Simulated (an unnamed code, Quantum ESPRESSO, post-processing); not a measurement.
# Gate doping of arsenene, 2 layers, AB stacking, part 4 of 7

Wanted: induced charge and band edges of arsenene, 2 layers, AB stacking beside a charged plate.

Quantum ESPRESSO 7.5; plane-wave DFT, LDA, GBRV ultrasoft pseudopotentials; geometry by the unnamed code with PAW datasets.

So far. Step 6 (Band structure: neutral sheet, no gate): Along this path the valence top lies near Γ and the conduction bottom between Γ and M.

### 7. SCF with pw.x: charge -0.0451 e against a gate

gate = .true. adds a charged plate at zgate that balances tot_charge; a barrier (block_1 to block_2, block_height) keeps the electrons off it, and dipfield leaves the far side free of field. Negative tot_charge adds electrons. The total energies that the log prints beside a gate are not used here.

Contents of g1.in:

```
&control
  prefix = 'g1'
  outdir = './out'
  pseudo_dir = './pseudo'
  calculation = 'scf'
  tprnfor = .true.
  tefield = .true.
  dipfield = .true.
  gate = .true.
/
&system
  ibrav = 0
  nat = 4
  ntyp = 1
  ecutwfc = 40
  ecutrho = 200
  occupations = 'smearing'
  smearing = 'fd'
  degauss = 0.004
  edir = 3
  emaxpos = 0.194406
  eopreg = 0.01
  eamp = 0.0
  zgate = 0.206406
  block = .true.
  block_1 = 0.135231
  block_2 = 0.27758
  block_height = 2.0
  tot_charge = -0.0451
  nbnd = 16
/
&electrons
  conv_thr = 1e-07
  mixing_beta = 0.4
  electron_maxstep = 120
  mixing_mode = 'local-TF'
  startingpot = 'file'
/
ATOMIC_SPECIES
  As  74.9216  as_lda_v1.uspp.F.UPF
CELL_PARAMETERS angstrom
  3.67056892275029 -0.00000000000000 0.00000000000000
  -1.83528446137514 3.17880593344343 0.00000000000000
  0.00000000000000 0.00000000000000 28.10000000000000
ATOMIC_POSITIONS crystal
  As  0.666666666667 0.333333333333 0.412549748815
  As  0.333333333333 0.666666666667 0.460393513725
  As  -0.000000000000 -0.000000000000 0.539606483220
  As  0.666666666667 0.333333333333 0.587450254240
K_POINTS automatic
  12 12 1 0 0 0
```

The run is started by

```
$ cp -r out/g0.save out/g1.save
$ OMP_NUM_THREADS=1 mpirun -n 8 pw.x -nk 8 -in g1.in > g1.out
```

The log of the run:

```text
[banner, memory and clock lines left out]
Program PWSCF v.7.5 starts
[citation notice left out]

[...]
Message from routine setup:
[...]
bravais-lattice index     =            0
     lattice parameter (alat)  =       6.9364  a.u.
     unit-cell volume          =    2212.5868 (a.u.)^3
     number of atoms/cell      =            4
     number of atomic types    =            1
     number of electrons       =        20.05
     number of Kohn-Sham states=           16
     kinetic-energy cutoff     =      40.0000  Ry
     charge density cutoff     =     200.0000  Ry
     scf convergence threshold =      1.0E-07
     mixing beta               =       0.4000
     number of iterations used =            8  local-TF  mixing
     Exchange-correlation= SLA  PZ   NOGX NOGC
                           (   1   1   0   0   0   0   0)

[...]
PseudoPot. # 1 for As read from file:
     ./pseudo/as_lda_v1.uspp.F.UPF
     Pseudo is Ultrasoft + core correction, Zval =  5.0
     Generated by new atomic code, or converted to UPF format
     Using radial grid of  875 points,  6 beta functions with:
                l(1) =   0
                l(2) =   0
                l(3) =   1
                l(4) =   1
                l(5) =   2
                l(6) =   2
     Q(r) pseudized with  8 coefficients,  rinner =    1.300   1.300   1.300
                                                       1.300   1.300

     atomic species   valence    mass     pseudopotential
     As                5.00    74.92160     As( 1.00)

      6 Sym. Ops. (no inversion) found ( 6 have fractional translation)

                                    s                        frac. trans.

      isym =  1     identity

 cryst.   s( 1) = (     1          0          0      )
                  (     0          1          0      )
                  (     0          0          1      )

 cart.    s( 1) = (  1.0000000  0.0000000  0.0000000 )
                  (  0.0000000  1.0000000  0.0000000 )
                  (  0.0000000  0.0000000  1.0000000 )

      isym =  2     120 deg rotation - cryst. axis [0,0,1]

 cryst.   s( 2) = (     0          1          0      )
                  (    -1         -1          0      )
                  (     0          0          1      )

 cart.    s( 2) = ( -0.5000000 -0.8660254  0.0000000 )
                  (  0.8660254 -0.5000000  0.0000000 )
                  (  0.0000000  0.0000000  1.0000000 )

      isym =  3     120 deg rotation - cryst. axis [0,0,-1]

 cryst.   s( 3) = (    -1         -1          0      )
                  (     1          0          0      )
                  (     0          0          1      )

 cart.    s( 3) = ( -0.5000000  0.8660254  0.0000000 )
                  ( -0.8660254 -0.5000000  0.0000000 )
                  (  0.0000000  0.0000000  1.0000000 )

      isym =  4     inv. 180 deg rotation - cart. axis [1,0,0]

 cryst.   s( 4) = (    -1          0          0      )
                  (     1          1          0      )
                  (     0          0          1      )

 cart.    s( 4) = ( -1.0000000  0.0000000  0.0000000 )
                  (  0.0000000  1.0000000  0.0000000 )
                  (  0.0000000  0.0000000  1.0000000 )

      isym =  5     inv. 180 deg rotation - cryst. axis [0,1,0]

 cryst.   s( 5) = (     1          1          0      )
                  (     0         -1          0      )
                  (     0          0          1      )

 cart.    s( 5) = (  0.5000000  0.8660254  0.0000000 )
                  (  0.8660254 -0.5000000  0.0000000 )
                  (  0.0000000  0.0000000  1.0000000 )

      isym =  6     inv. 180 deg rotation - cryst. axis [1,1,0]

 cryst.   s( 6) = (     0         -1          0      )
                  (    -1          0          0      )
                  (     0          0          1      )

 cart.    s( 6) = (  0.5000000 -0.8660254  0.0000000 )
                  ( -0.8660254 -0.5000000  0.0000000 )
                  (  0.0000000  0.0000000  1.0000000 )

[...]
number of k points=    19  Fermi-Dirac smearing, width (Ry)=  0.0040
[...]
Dense  grid:   105683 G-vectors     FFT dimensions: (  36,  36, 240)

     Smooth grid:    75273 G-vectors     FFT dimensions: (  27,  27, 216)

     Adding charged plate to compensate the charge of the system - add_gatefield
     see PRB 89, 245406 (2014), works only for 2D systems perpendicular to z
                                i.e. 3rd lattice vector is (0,0,c)

        prefactor of the potential in [Ha a.u.]:    -0.006801
               position of the gate within cell:     0.20641
         ion-gate + gate-gate contribution to the total energy:    -2.923910
                         gate-gate contribution:     0.002715

        Adding potential to prevent charge spilling into region of the gate
        Potential is linearly increased and decreased within the first/last eopreg of block_size
        block_size =  0.14235 in units of unit cell length
        block_height =  2.00000 in Ry

     The initial density is read from file :
     ./out/g1.save/charge-density

     starting charge      20.0000, renormalised to      20.0451

     negative rho (up, down):  4.930E-04 0.000E+00

     Adding external electric field

     Computed dipole along edir(3) :
        Elec. dipole         -1.2055 Ry au,         -3.0640 Debye
[...]
[...]
------------------
[...]
negative rho (up, down):  8.226E-03 0.000E+00

[...]
Dipole               -0.3054 Ry au,         -0.7764 Debye
[...]
total energy              =    -161.60414922 Ry
     estimated scf accuracy    <       0.00031183 Ry

[...]
iteration # 13     ecut=    40.00 Ry     beta= 0.40
[...]
[...]
------------------
[...]
negative rho (up, down):  5.458E-04 0.000E+00

[...]
Dipole               -0.3884 Ry au,         -0.9872 Debye
[...]
total energy              =    -161.60385356 Ry
     estimated scf accuracy    <       0.00000154 Ry

     iteration # 14     ecut=    40.00 Ry     beta= 0.40
[...]
[...]
------------------
[...]
negative rho (up, down):  5.202E-04 0.000E+00

[...]
Dipole               -0.3884 Ry au,         -0.9872 Debye
[...]
total energy              =    -161.60385408 Ry
     estimated scf accuracy    <       0.00000023 Ry

     iteration # 15     ecut=    40.00 Ry     beta= 0.40
[...]
[...]
------------------
[...]
negative rho (up, down):  5.340E-04 0.000E+00

[...]
Dipole               -0.3891 Ry au,         -0.9890 Debye
[...]
total energy              =    -161.60385438 Ry
     estimated scf accuracy    <       0.00000020 Ry

     iteration # 16     ecut=    40.00 Ry     beta= 0.40
[...]
[...]
------------------
[...]
negative rho (up, down):  5.182E-04 0.000E+00

[...]
Dipole               -0.3882 Ry au,         -0.9867 Debye
[...]
End of self-consistent calculation

          k = 0.0000 0.0000 0.0000 (  9317 PWs)   bands (ev):

   -16.0813 -15.3777 -10.5210  -8.3542  -3.3169  -2.6990  -2.6990  -2.5109
    -2.5109  -1.5769  -0.9970   0.4048   0.4048   1.0087   1.4755   1.4755

     occupation numbers
     1.0000   1.0000   1.0000   1.0000   1.0000   1.0000   1.0000   1.0000
     1.0000   1.0000   0.3516   0.0000   0.0000   0.0000   0.0000   0.0000

          k = 0.0000 0.0962 0.0000 (  9364 PWs)   bands (ev):

   -15.9916 -15.2916 -10.4848  -8.4206  -3.7287  -3.4280  -3.0517  -2.9813
    -2.6073  -1.1384  -0.4414   0.2560   0.6003   1.1256   1.6820   1.6825

     occupation numbers
     1.0000   1.0000   1.0000   1.0000   1.0000   1.0000   1.0000   1.0000
     1.0000   0.8792   0.0000   0.0000   0.0000   0.0000   0.0000   0.0000

[...]
the Fermi energy is    -1.0303 ev

!    total energy              =    -161.60385434 Ry
     estimated scf accuracy    <       0.00000005 Ry
     smearing contrib. (-TS)   =      -0.00064901 Ry
     internal energy E=F+TS    =    -161.60320533 Ry

     The total energy is F=E-TS. E is the sum of the following terms:
     one-electron contribution =    -594.32624761 Ry
     hartree contribution      =     302.05363037 Ry
     xc contribution           =    -124.27212823 Ry
     ewald contribution        =     257.86459461 Ry
     electric field correction =       0.00085580 Ry
     gate field correction     =      -2.92391028 Ry

     convergence has been achieved in  16 iterations

     negative rho (up, down):  5.182E-04 0.000E+00

     Forces acting on atoms (cartesian axes, Ry/au):

     atom    1 type  1   force =     0.00000000    0.00000000    0.01057225
     atom    2 type  1   force =     0.00000000    0.00000000   -0.00572263
     atom    3 type  1   force =     0.00000000   -0.00000000    0.00461231
     atom    4 type  1   force =     0.00000000    0.00000000   -0.00946193
     The non-local contrib.  to forces
     atom    1 type  1   force =     0.00000000   -0.00000000   -0.41652717
     atom    2 type  1   force =     0.00000000    0.00000000    0.38797815
     atom    3 type  1   force =     0.00000000   -0.00000000   -0.38281936
     atom    4 type  1   force =     0.00000000    0.00000000    0.43650325
     The ionic contribution  to forces
     atom    1 type  1   force =    -0.00000000    0.00000000  -16.06016134
     atom    2 type  1   force =     0.00000000   -0.00000000   -6.13975646
     atom    3 type  1   force =     0.00000000   -0.00000000    6.13975627
     atom    4 type  1   force =    -0.00000000    0.00000000   16.06016153
     The local contribution  to forces
     atom    1 type  1   force =    -0.00000000    0.00000000   16.46019508
     atom    2 type  1   force =     0.00000000   -0.00000000    5.65517752
     atom    3 type  1   force =    -0.00000000   -0.00000000   -5.76245348
     atom    4 type  1   force =    -0.00000000    0.00000000  -16.58172057
     The core correction contribution to forces
     atom    1 type  1   force =    -0.00000000    0.00000000   -0.03516569
     atom    2 type  1   force =     0.00000000   -0.00000000    0.03523430
     atom    3 type  1   force =    -0.00000000    0.00000000   -0.03474643
     atom    4 type  1   force =    -0.00000000    0.00000000    0.03711939
     The Hubbard contrib.    to forces
     atom    1 type  1   force =     0.00000000    0.00000000    0.00000000
     atom    2 type  1   force =     0.00000000    0.00000000    0.00000000
     atom    3 type  1   force =     0.00000000    0.00000000    0.00000000
     atom    4 type  1   force =     0.00000000    0.00000000    0.00000000
     The SCF correction term to forces
     atom    1 type  1   force =    -0.00000000    0.00000000    0.00014317
     atom    2 type  1   force =     0.00000000   -0.00000000    0.00006320
     atom    3 type  1   force =    -0.00000000    0.00000000    0.00006891
     atom    4 type  1   force =     0.00000000    0.00000000    0.00017561

     Gate contribution to forces:
     atom    1 type  1   force =    -0.00000000   -0.00000000    0.03996927
     atom    2 type  1   force =    -0.00000000   -0.00000000    0.03346173
     atom    3 type  1   force =    -0.00000000   -0.00000000    0.02268747
     atom    4 type  1   force =    -0.00000000   -0.00000000    0.01617993

     Total force =     0.015979     Total SCF correction =     0.000245

[...]
```

This step gave:

| Property | Result |
| --- | --- |
| Fermi energy | -1.030 eV |

The run needed 16 iterations to bring the estimated error under 1e-07 Ry.

### 8. Valence density

Contents of g1.rho.in:

```
&inputpp
  prefix = 'g1'
  outdir = './out'
  filplot = 'g1.rho.dat'
  plot_num = 0
/
```

The run is started by

```
$ OMP_NUM_THREADS=1 mpirun -n 8 pp.x -in g1.rho.in > g1.rho.out
```

Read from the output:

| Quantity | Value |
| --- | --- |
| electrons by integration | 20.05 e |

The density integrates to 20.045 electrons, as the 20.05 of the input ask.

### 9. Electrostatic potential

The potential should show the barrier, the kink at the plate, the step of the dipole correction and a flat far side.

Contents of g1.pot.in:

```
&inputpp
  prefix = 'g1'
  outdir = './out'
  filplot = 'g1.pot.dat'
  plot_num = 11
/
```

The run is started by

```
$ OMP_NUM_THREADS=1 mpirun -n 8 pp.x -in g1.pot.in > g1.pot.out
```

The log of the run:

```text
[banner, memory and clock lines left out]
Program POST-PROC v.7.5 starts
[citation notice left out]

[...]
./out/g1.save/

[...]
negative rho (up, down):  5.182E-04 0.000E+00

     Adding external electric field

     Computed dipole along edir(3) :
        Dipole               -0.3882 Ry au,         -0.9867 Debye
        Dipole field         -0.0022 Ry au,

        Potential amp.        0.2318 Ry
        Total length         52.5703 bohr

     Calling punch_plot, plot_num =  11

     Adding external electric field

     Computed dipole along edir(3) :
        Dipole               -0.3882 Ry au,         -0.9867 Debye
        Dipole field         -0.0022 Ry au,

        Potential amp.        0.2318 Ry
        Total length         52.5703 bohr

     Writing data to file  g1.pot.dat
     Message from routine chdens:
     namelist plot not found or invalid, exiting
```

The potential energy, planar mean oscillates, so the rows of the table below give means over windows of 1 Å about each position, cut where the curve ends. Its maxima inside the range that stand out by 2 % of the span (Å: eV): 5.3: 31.7, 7.5: 29.7, 9.7: 3.71, 11.6: 23.9, 13.0: 23.5, 14.1: 0.894, 15.1: 23.6, 16.5: 23.9. Its minima: 5.9: 28.5, 7.8: 2.69, 10.9: -0.881, 12.3: -5.47, 13.6: -1.09, 14.5: -1.07, 15.8: -5.45, 17.2: -0.800.

Electrostatic potential energy of an electron, with the sawtooth; zero at the Fermi level. Potential energy, planar mean against z; means over each step:

z (Å), potential energy, planar mean (eV) and a bar from the least value:
```
        0        4.4 ####
        1        4.4 ####
        2        4.4 ####
        3        4.4 ####
        4       19.8 ###################
        5       31.6 ##############################
        6       29.0 ###########################
        7       29.3 ############################
        8        7.2 #######
        9        3.4 ###
       10        3.4 ###
       11        6.2 ######
       12        8.4 ########
       13       14.9 ##############
       14        0.0 
       15       14.2 #############
       16        6.8 ######
       17        8.4 ########
       18        3.5 ###
       19        4.4 ####
       20        4.4 ####
       21        4.4 ####
       22        4.4 ####
       23        4.4 ####
       24        4.4 ####
       25        4.4 ####
       26        4.4 ####
       27        4.4 ####
```

### 10. Induced charge

The planar mean oscillates, so the rows of the table below give means over windows of 1 Å about each position, cut where the curve ends. Its maxima inside the range that stand out by 2 % of the span (Å: e/Å³): 10.4: 0.00234, 12.1: 6.3e-4, 15.8: 1.7e-4. Its minima: 11.5: 4.3e-4, 13.0: -3.9e-4, 16.7: -8.4e-5.

The planar mean by z; means over each step:

```csv
z (Å),planar mean (e/Å³)
5,-6.2e-8
6,-6.9e-7
7,-6.8e-6
8,3.7e-5
9,4.9e-4
10,0.00180
11,0.00125
12,4.8e-4
13,-2.4e-4
14,-4.8e-5
15,5.6e-5
16,8.6e-5
17,-6.0e-5
18,1.4e-5
19,9.9e-6
20,2.0e-6
21,3.0e-7
22,3.7e-8
```

Table of running integral, electrons below z by z:

```csv
z (Å),"running integral, electrons below z (e/Å²)"
6,-2.6e-7
7,-2.9e-6
8,-7.6e-6
9,1.9e-4
10,0.00134
11,0.00331
12,0.00384
13,0.00392
14,0.00375
15,0.00378
16,0.00390
17,0.00386
18,0.00384
19,0.00386
20,0.00386
21,0.00387
22,0.00387
23,0.00387
24,0.00387
25,0.00387
26,0.00387
27,0.00387
```

[end of part 4 of 7]

[Logs are printed without paths, hosts, clocks, repeated set-up lines and the standing remarks that a program may print on its own settings, such as how far it seeks lower states.]

[Hosts, paths, dates, database ids (printed as entryN), source tags and the programs' standing remarks are cut or masked in the printed files.]

[Maps of the electrostatic potential energy from the unnamed code leave out the sawtooth potential of an applied field or a dipole correction, so their vacuum need not be flat; planar profiles and work functions include it.]
